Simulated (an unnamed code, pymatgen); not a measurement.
# BiIr2Pb2: diffraction from a script

Aim: the powder lines of BiIr2Pb2, from the structure by a short script. The structure is made up (other elements in a known structure type) and was relaxed with DFT (r2SCAN) in that symmetry; it need not be stable.

Library: pymatgen 2026.9.24; kinematic powder neutron diffraction, constant wavelength, bound coherent scattering lengths of natural elements, Lorentz factor 1/(sin² θ cos θ), nuclear scattering alone.

## Run 1: neutrons of λ = 1.494 Å (absorption by Ir left out)

run.py:

```python
from pymatgen.analysis.diffraction.neutron import NDCalculator
from pymatgen.core import Lattice, Structure

s = Structure.from_spacegroup(
    "I4/mmm", Lattice.tetragonal(4.54984, 11.4324),
    ["Bi", "Pb", "Ir"],
    [[0, 0, 0],
     [0.5, 0.5, 0.12582],
     [0.5, 0, 0.25]], tol=1e-3)
print(s.composition.formula, "|", len(s), "sites | density %.3f g/cm^3" % s.density)
calc = NDCalculator(wavelength=1.494)
pat = calc.get_pattern(s, two_theta_range=(0, 70))
print("two_theta,d_spacing,intensity,reflections")
for tt, d, i, hkls in zip(pat.x, pat.d_hkls, pat.y, pat.hkls):
    if i < 1:
        continue
    print(f"{tt:.3f},{d:.4f},{i:.2f}," + " ".join("(" + " ".join(map(str, h["hkl"])) + ")x%d" % h["multiplicity"] for h in hkls))
```

```console
$ python run.py
```

```text
Bi2 Ir4 Pb4 | 10 sites | density 14.143 g/cm^3
two_theta,d_spacing,intensity,reflections
15.018,5.7162,19.16,(0 0 2)x2
20.356,4.2274,5.64,(1 0 1)x8
26.852,3.2172,2.82,(1 1 0)x4
29.630,2.9214,60.25,(1 0 3)x8
30.302,2.8581,3.55,(0 0 4)x2
30.905,2.8037,100.00,(1 1 2)x8
38.339,2.2749,90.72,(2 0 0)x4
40.926,2.1367,67.84,(1 1 4)x8
41.392,2.1137,11.10,(2 0 2)x8
42.894,2.0430,29.09,(1 0 5)x8
43.788,2.0033,2.69,(2 1 1)x16
46.163,1.9054,2.03,(0 0 6)x2
49.187,1.7949,48.36,(2 1 3)x16
49.629,1.7799,5.86,(2 0 4)x8
54.212,1.6394,38.99,(1 1 6)x8
55.340,1.6086,48.38,(2 2 0)x4
57.686,1.5485,6.36,(2 2 2)x8
58.151,1.5372,1.04,(1 0 7)x8
58.870,1.5200,34.42,(2 1 5)x16
61.513,1.4607,5.10,(2 0 6)x8
62.556,1.4388,1.28,(3 1 0)x8
63.030,1.4290,19.82,(0 0 8)x2
64.027,1.4091,15.98,(3 0 3)x8
64.400,1.4018,3.90,(2 2 4)x8
64.740,1.3953,56.53,(3 1 2)x16
69.776,1.3060,1.10,(1 1 8)x8
```

Run time: 1.1 s on 4 threads of Intel(R) Xeon(R) 6975P-C (Granite Rapids), with other jobs on the host, peak memory 0.16 GiB.

26 lines are printed; the strongest is 112 at 30.91° (d = 2.804 Å).

**Reading.** The cell of run 1 is tetragonal, I4/mmm. All indices obey h+k+l=2n, so the lattice is body-centred (I). The space group sets no further condition on zones or rows. Absences alone leave I4, I-4, I4/m, I422, I4mm, I-4m2, I-42m and I4/mmm; intensities must choose among them.

[Logs are printed without paths, hosts, clocks, repeated set-up lines and the standing remarks that a program may print on its own settings, such as how far it seeks lower states.]

[A formula made up here can match a known compound.]
